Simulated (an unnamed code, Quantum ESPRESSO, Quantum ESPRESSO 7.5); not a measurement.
# Conductance against width: vacuum gaps between two Au(100) faces

Wanted: T at the Fermi level along a series, and its decay constant, for vacuum gaps between two Au(100) faces.

Method: plane-wave DFT, PBE, JTH PAW pseudopotentials (cross-check by the unnamed code with PAW datasets), in Quantum ESPRESSO 7.5.

## Step 1: The structure

The cell holds 12 atoms: 12 Au. Its edges and angles: a = 2.949 Å, b = 2.949 Å, c = 26.935 Å, α = 90.0°, β = 90.0°, γ = 90.0°. It derives from Au. Regions: left lead, 6 atoms (6 Au); right lead, 6 atoms (6 Au). The structure is stacked along c, and the current runs across the ab planes.

## Step 2: SCF with pw.x, 4 Å

One periodic cell holds a stretch of lead, the junction and more lead; the atoms stay as built.

j0.scf.in reads:

```
&control
  prefix = 'j0.scf'
  outdir = './out'
  pseudo_dir = './pseudo'
  calculation = 'scf'
  tprnfor = .true.
/
&system
  ibrav = 0
  nat = 12
  ntyp = 1
  ecutwfc = 45
  ecutrho = 360
  occupations = 'smearing'
  smearing = 'mv'
  degauss = 0.01
/
&electrons
  conv_thr = 1e-07
  mixing_beta = 0.25
  electron_maxstep = 120
  mixing_mode = 'local-TF'
/
ATOMIC_SPECIES
  Au  196.9666  Au.GGA_PBE-JTH.UPF
CELL_PARAMETERS angstrom
  2.94863527754790 0.00000000000000 0.00000000000000
  0.00000000000000 2.94863527754790 0.00000000000000
  0.00000000000000 0.00000000000000 26.93500000000000
ATOMIC_POSITIONS crystal
  Au  0.000000000000 0.000000000000 0.000000000000
  Au  0.500000000000 0.500000000000 0.077408576202
  Au  0.000000000000 0.000000000000 0.154817152404
  Au  0.500000000000 0.500000000000 0.232225728606
  Au  0.000000000000 0.000000000000 0.309634304808
  Au  0.500000000000 0.500000000000 0.387042881010
  Au  0.000000000000 0.000000000000 0.535548542788
  Au  0.500000000000 0.500000000000 0.612957118990
  Au  0.000000000000 0.000000000000 0.690365695192
  Au  0.500000000000 0.500000000000 0.767774271394
  Au  0.000000000000 0.000000000000 0.845182847596
  Au  0.500000000000 0.500000000000 0.922591423798
K_POINTS automatic
  8 8 1 0 0 0
```

Command:

```sh
$ OMP_NUM_THREADS=1 mpirun -n 4 pw.x -nk 4 -in j0.scf.in > j0.scf.out
```

Output:

```text
Program PWSCF v.7.5 starts
[citation notice left out]

     Parallel version (MPI & OpenMP), running on       4 processor cores
     Number of MPI processes:                 4
     Threads/MPI process:                     1

     MPI processes distributed on     1 nodes
[...]
Current dimensions of program PWSCF are:
     Max number of different atomic species (ntypx) = 10
     Max number of k-points (npk) =  40000
     Max angular momentum in pseudopotentials (lmaxx) =  4
     file Au.GGA_PBE-JTH.UPF: wavefunction(s)  6S 0S 6P 0P 5D 0D renormalized
     Message from routine setup:
     using ibrav=0 with symmetry is DISCOURAGED, use correct ibrav instead

     K-points division:     npool     =       4
     Subspace diagonalization in iterative solution of the eigenvalue problem:
     a serial algorithm will be used

     G-vector sticks info
     --------------------
     sticks:   dense  smooth     PW     G-vecs:    dense   smooth      PW
     Sum         885     437    137               182327    64333   11337

     Using Slab Decomposition

     bravais-lattice index     =            0
     lattice parameter (alat)  =       5.5721  a.u.
     unit-cell volume          =    1580.3588 (a.u.)^3
     number of atoms/cell      =           12
     number of atomic types    =            1
     number of electrons       =       132.00
     number of Kohn-Sham states=           79
     kinetic-energy cutoff     =      45.0000  Ry
     charge density cutoff     =     360.0000  Ry
     scf convergence threshold =      1.0E-07
     mixing beta               =       0.2500
     number of iterations used =            8  local-TF  mixing
     Exchange-correlation= SLA PW PBX PBC
                           (   1   4   3   4   0   0   0)

     celldm(1)=   5.572113  celldm(2)=   0.000000  celldm(3)=   0.000000
     celldm(4)=   0.000000  celldm(5)=   0.000000  celldm(6)=   0.000000

     crystal axes: (cart. coord. in units of alat)
               a(1) = (   1.000000   0.000000   0.000000 )
               a(2) = (   0.000000   1.000000   0.000000 )
               a(3) = (   0.000000   0.000000   9.134734 )

     reciprocal axes: (cart. coord. in units 2 pi/alat)
               b(1) = (  1.000000  0.000000  0.000000 )
               b(2) = (  0.000000  1.000000  0.000000 )
               b(3) = (  0.000000  0.000000  0.109472 )

     PseudoPot. # 1 for Au read from file:
     ./pseudo/Au.GGA_PBE-JTH.UPF
     Pseudo is Projector augmented-wave + core cor, Zval = 11.0
     Generated using ATOMPAW code
     Shape of augmentation charge: SINC**2
     Using radial grid of 1127 points,  6 beta functions with:
                l(1) =   0
                l(2) =   0
                l(3) =   1
                l(4) =   1
                l(5) =   2
                l(6) =   2
     Q(r) pseudized with 0 coefficients

     atomic species   valence    mass     pseudopotential
     Au               11.00   196.96660     Au( 1.00)

      8 Sym. Ops. (no inversion) found

   Cartesian axes

     site n.     atom                  positions (alat units)
         1        Au     tau(   1) = (   0.0000000   0.0000000   0.0000000  )
         2        Au     tau(   2) = (   0.5000000   0.5000000   0.7071068  )
         3        Au     tau(   3) = (   0.0000000   0.0000000   1.4142136  )
         4        Au     tau(   4) = (   0.5000000   0.5000000   2.1213203  )
         5        Au     tau(   5) = (   0.0000000   0.0000000   2.8284271  )
         6        Au     tau(   6) = (   0.5000000   0.5000000   3.5355339  )
         7        Au     tau(   7) = (   0.0000000   0.0000000   4.8920937  )
         8        Au     tau(   8) = (   0.5000000   0.5000000   5.5992005  )
         9        Au     tau(   9) = (   0.0000000   0.0000000   6.3063072  )
        10        Au     tau(  10) = (   0.5000000   0.5000000   7.0134140  )
        11        Au     tau(  11) = (   0.0000000   0.0000000   7.7205208  )
        12        Au     tau(  12) = (   0.5000000   0.5000000   8.4276276  )

     number of k points=    15  Marzari-Vanderbilt smearing, width (Ry)=  0.0100
                       cart. coord. in units 2pi/alat
        k(    1) = (   0.0000000   0.0000000   0.0000000), wk =   0.0312500
        k(    2) = (   0.0000000   0.1250000   0.0000000), wk =   0.1250000
        k(    3) = (   0.0000000   0.2500000   0.0000000), wk =   0.1250000
        k(    4) = (   0.0000000   0.3750000   0.0000000), wk =   0.1250000
        k(    5) = (   0.0000000  -0.5000000   0.0000000), wk =   0.0625000
        k(    6) = (   0.1250000   0.1250000   0.0000000), wk =   0.1250000
        k(    7) = (   0.1250000   0.2500000   0.0000000), wk =   0.2500000
        k(    8) = (   0.1250000   0.3750000   0.0000000), wk =   0.2500000
        k(    9) = (   0.1250000  -0.5000000   0.0000000), wk =   0.1250000
        k(   10) = (   0.2500000   0.2500000   0.0000000), wk =   0.1250000
[...]
k(   15) = (  -0.5000000  -0.5000000   0.0000000), wk =   0.0312500

     Dense  grid:   182327 G-vectors     FFT dimensions: (  36,  36, 320)

     Smooth grid:    64333 G-vectors     FFT dimensions: (  24,  24, 225)

     Estimated max dynamical RAM per process >     334.47 MB

     Estimated total dynamical RAM >       1.18 GB

     Initial potential from superposition of free atoms

     starting charge     131.9987, renormalised to     132.0000
     Starting wfcs are  216 randomized atomic wfcs
     Checking if some PAW data can be deallocated...

     total cpu time spent up to now is        7.2 secs

     per-process dynamical memory:   149.9 Mb

     Self-consistent Calculation

     iteration #  1     ecut=    45.00 Ry     beta= 0.25
     Davidson diagonalization with overlap
     ethr =  1.00E-02,  avg # of iterations =  2.4

     Threshold (ethr) on eigenvalues was too large:
     Diagonalizing with lowered threshold

     Davidson diagonalization with overlap
     ethr =  5.11E-04,  avg # of iterations =  5.2

     total cpu time spent up to now is       22.2 secs

     total energy              =   -9301.68512819 Ry
     estimated scf accuracy    <       0.74907757 Ry

     iteration #  2     ecut=    45.00 Ry     beta= 0.25
[...]
total energy              =   -9301.53872991 Ry
     estimated scf accuracy    <       0.41864669 Ry

     iteration #  3     ecut=    45.00 Ry     beta= 0.25
[...]
total energy              =   -9301.62275301 Ry
     estimated scf accuracy    <       0.02088557 Ry

[...]
estimated scf accuracy    <       0.00002425 Ry

     iteration # 12     ecut=    45.00 Ry     beta= 0.25
[...]
total energy              =   -9301.62123388 Ry
     estimated scf accuracy    <       0.00000033 Ry

     iteration # 13     ecut=    45.00 Ry     beta= 0.25
[...]
total energy              =   -9301.62123515 Ry
     estimated scf accuracy    <       0.00000088 Ry

     iteration # 14     ecut=    45.00 Ry     beta= 0.25
[...]
total energy              =   -9301.62123437 Ry
     estimated scf accuracy    <       0.00000077 Ry

     iteration # 15     ecut=    45.00 Ry     beta= 0.25
[...]
total energy              =   -9301.62123458 Ry
     estimated scf accuracy    <       0.00000012 Ry

     iteration # 16     ecut=    45.00 Ry     beta= 0.25
[...]
End of self-consistent calculation

          k = 0.0000 0.0000 0.0000 (  8025 PWs)   bands (ev):

     4.1005   4.3228   4.6708   5.1567   5.6846   6.2798   6.6966   6.7684
     6.8454   6.8834   7.0530   7.1323   7.2200   7.2607   7.2688   7.4396
     7.6487   7.8817   8.1212   8.3570   8.5652   8.7293   8.8299   8.8765
     8.9180   8.9180   9.0196   9.0196   9.1841   9.1841   9.4145   9.4145
     9.6007   9.6205   9.6849   9.6849   9.7395   9.8828  10.0014  10.0014
    10.0475  10.1314  10.2242  10.2577  10.3071  10.3351  10.3351  10.3862
    10.4057  10.4975  10.6247  10.6853  10.6853  10.7625  10.8045  10.9025
    11.0055  11.0055  11.0347  11.1541  11.2393  11.2883  11.2883  11.3597
    11.3618  11.4711  11.4711  11.5788  11.5788  12.2754  12.8109  14.3366
    15.3407  19.3620  20.1404  22.8188  23.1339  23.3491  23.3492

          k = 0.0000 0.1250 0.0000 (  8010 PWs)   bands (ev):

     4.4372   4.6491   4.9804   5.4402   5.9398   6.5012   6.8993   6.9602
     7.0360   7.0751   7.2579   7.3359   7.4058   7.4366   7.4817   7.6438
     7.8358   8.0381   8.2451   8.4457   8.6177   8.7347   8.7710   9.0023
     9.0087   9.0098   9.0522   9.0810   9.1580   9.1823   9.1976   9.2027
     9.2443   9.3636   9.4107   9.5603   9.7027   9.7892   9.9798  10.0078
    10.0277  10.1028  10.1109  10.1586  10.2070  10.2468  10.2517  10.2663
    10.3976  10.4258  10.4647  10.4797  10.6014  10.6724  10.6931  10.8165
    10.8322  10.9009  10.9083  10.9936  11.1147  11.1913  11.2335  11.3265
    11.4393  11.5070  11.5200  11.5865  11.9250  13.2709  13.7402  15.3944
    15.9035  19.0512  19.7362  21.4753  21.9980  22.1106  22.5922

          k = 0.0000 0.2500 0.0000 (  8024 PWs)   bands (ev):

     5.3618   5.5165   5.7538   6.0647   6.3932   6.7387   7.0147   7.2197
     7.2980   7.3041   7.5957   7.6323   7.8996   7.9892   8.1418   8.3501
     8.5592   8.5924   8.6703   8.8076   8.8247   8.8814   8.9010   8.9628
     9.0171   9.0439   9.1030   9.1494   9.1504   9.1580   9.1638   9.1892
     9.2260   9.2350   9.2754   9.3141   9.3364   9.4318   9.4662   9.5906
     9.5958   9.7624   9.8993   9.9113   9.9476   9.9759  10.1787  10.1871
    10.4020  10.4260  10.4469  10.4544  10.5298  10.5459  10.5653  10.6200
    10.7650  10.9095  11.0710  11.1267  11.2178  11.2675  11.3414  11.3566
    11.4188  11.4236  11.4450  12.5442  13.1194  14.6166  15.2101  16.6799
    17.3509  17.8553  17.8716  18.5937  19.0740  19.8456  20.7159

          k = 0.0000 0.3750 0.0000 (  8004 PWs)   bands (ev):

     6.4444   6.4494   6.5130   6.5340   6.5938   6.7060   6.8789   7.0884
     7.3188   7.5501   7.7704   7.8061   8.4305   8.4363   8.4605   8.5477
     8.6119   8.7469   8.7687   8.8492   8.9393   8.9823   8.9825   8.9848
     8.9858   9.0142   9.0654   9.0794   9.0818   9.1784   9.2342   9.2351
     9.2422   9.3329   9.4449   9.4580   9.4945   9.5089   9.6824   9.7100
     9.8521   9.9186   9.9415   9.9628  10.1667  10.2024  10.2940  10.3726
    10.6048  10.7352  10.7361  10.8069  10.9013  10.9970  11.0073  11.0899
    11.1564  11.1929  11.2351  11.3149  11.3178  11.3199  11.3525  11.3848
    11.4400  11.6648  12.3025  13.6196  14.3339  14.9286  15.1676  15.5075
    15.9638  16.0834  16.7186  16.8227  17.5779  17.9565  19.1480

          k = 0.0000-0.5000 0.0000 (  8000 PWs)   bands (ev):

     6.5270   6.5270   6.6538   6.6538   6.8557   6.8557   7.1309   7.1309
     7.4235   7.4235   7.8641   7.8642   8.5518   8.5518   8.6675   8.6675
     8.7469   8.7469   8.7707   8.7707   8.8315   8.8315   8.8440   8.8440
     8.8873   8.8873   8.9870   8.9870   9.0616   9.0616   9.1455   9.1455
     9.3573   9.3573   9.3696   9.3696   9.5820   9.5820   9.7792   9.7792
     9.8969   9.8969  10.3832  10.3833  10.4043  10.4043  10.6403  10.6404
    10.8588  10.8589  10.8941  10.8941  11.1056  11.1056  11.2426  11.2427
    11.2703  11.2703  11.3132  11.3132  12.6712  12.6713  12.8102  12.8102
    12.8793  12.8793  12.9017  12.9018  13.0294  13.0294  13.4160  13.4160
    15.4934  15.4934  16.4000  16.4000  17.0605  17.0605  18.3606

          k = 0.1250 0.1250 0.0000 (  8029 PWs)   bands (ev):

     4.7687   4.9732   5.2928   5.7349   6.2171   6.7648   7.1705   7.1921
     7.2883   7.3511   7.4162   7.4822   7.5886   7.6940   7.7361   7.7369
     7.9061   8.0900   8.2719   8.4347   8.5455   8.5837   8.5915   8.9458
     8.9707   9.1145   9.1424   9.1530   9.1800   9.1814   9.1863   9.1947
     9.2318   9.2554   9.2731   9.4274   9.6170   9.6676   9.8381   9.8922
     9.9096   9.9203   9.9398   9.9726  10.0203  10.1239  10.1970  10.2058
    10.2986  10.3203  10.3879  10.4489  10.5634  10.6214  10.6512  10.7508
    10.7974  10.8470  10.9190  10.9725  11.0131  11.0320  11.2643  11.3347
    11.4553  11.4743  11.5744  12.1522  12.5405  13.8072  14.3133  16.1150
    16.3335  19.0606  19.6759  21.3972  21.8817  22.1684  22.5412

[...]
the Fermi energy is    13.1879 ev

!    total energy              =   -9301.62123464 Ry
     total all-electron energy =     -9301.621235 Ry
     estimated scf accuracy    <          5.0E-09 Ry
     smearing contrib. (-TS)   =       0.00149537 Ry
     internal energy E=F+TS    =   -9301.62273001 Ry

     The total energy is F=E-TS. E is the sum of the following terms:
     one-electron contribution =    -182.57376267 Ry
     hartree contribution      =     247.69417760 Ry
     xc contribution           =    -133.54747811 Ry
     ewald contribution        =    -678.15960531 Ry
     one-center paw contrib.   =   -8555.03606152 Ry

     convergence has been achieved in  16 iterations

     Forces acting on atoms (cartesian axes, Ry/au):

     atom    1 type  1   force =     0.00000000    0.00000000   -0.00189046
     atom    2 type  1   force =     0.00000000    0.00000000    0.00160983
     atom    3 type  1   force =     0.00000000    0.00000000   -0.00146163
     atom    4 type  1   force =     0.00000000    0.00000000    0.00057211
     atom    5 type  1   force =     0.00000000    0.00000000    0.00203131
     atom    6 type  1   force =     0.00000000    0.00000000    0.00239166
     atom    7 type  1   force =     0.00000000    0.00000000   -0.00239829
     atom    8 type  1   force =     0.00000000    0.00000000   -0.00204353
     atom    9 type  1   force =     0.00000000    0.00000000   -0.00060176
     atom   10 type  1   force =     0.00000000    0.00000000    0.00145736
     atom   11 type  1   force =     0.00000000    0.00000000   -0.00155785
     atom   12 type  1   force =     0.00000000    0.00000000    0.00189125

     Total force =     0.006074     Total SCF correction =     0.000239

[...]
=------------------------------------------------------------------------------=
   JOB DONE.
=------------------------------------------------------------------------------=
```

Run time: 2.9 min. Hardware: 4 MPI ranks of Arm Neoverse V1, shared host; peak memory 1.1 GiB; 12 min of CPU time.

Read from the output:

| Quantity | Value |
| --- | --- |
| free energy | -126555.0041 eV |
| Fermi energy | 13.19 eV |

The run needed 16 iterations to bring the estimated error under 1e-07 Ry; the largest force on any atom, held or free, is 0.06 eV/Å.

(Part 1 of 4 ends here.)

[Logs are printed without paths, hosts, clocks, repeated set-up lines and the standing remarks that a program may print on its own settings, such as how far it seeks lower states.]

[Hosts, paths, dates, database ids (printed as entryN), source tags and the programs' standing remarks are cut or masked in the printed files.]

[Maps of the electrostatic potential energy from the unnamed code leave out the sawtooth potential of an applied field or a dipole correction, so their vacuum need not be flat; planar profiles and work functions include it.]
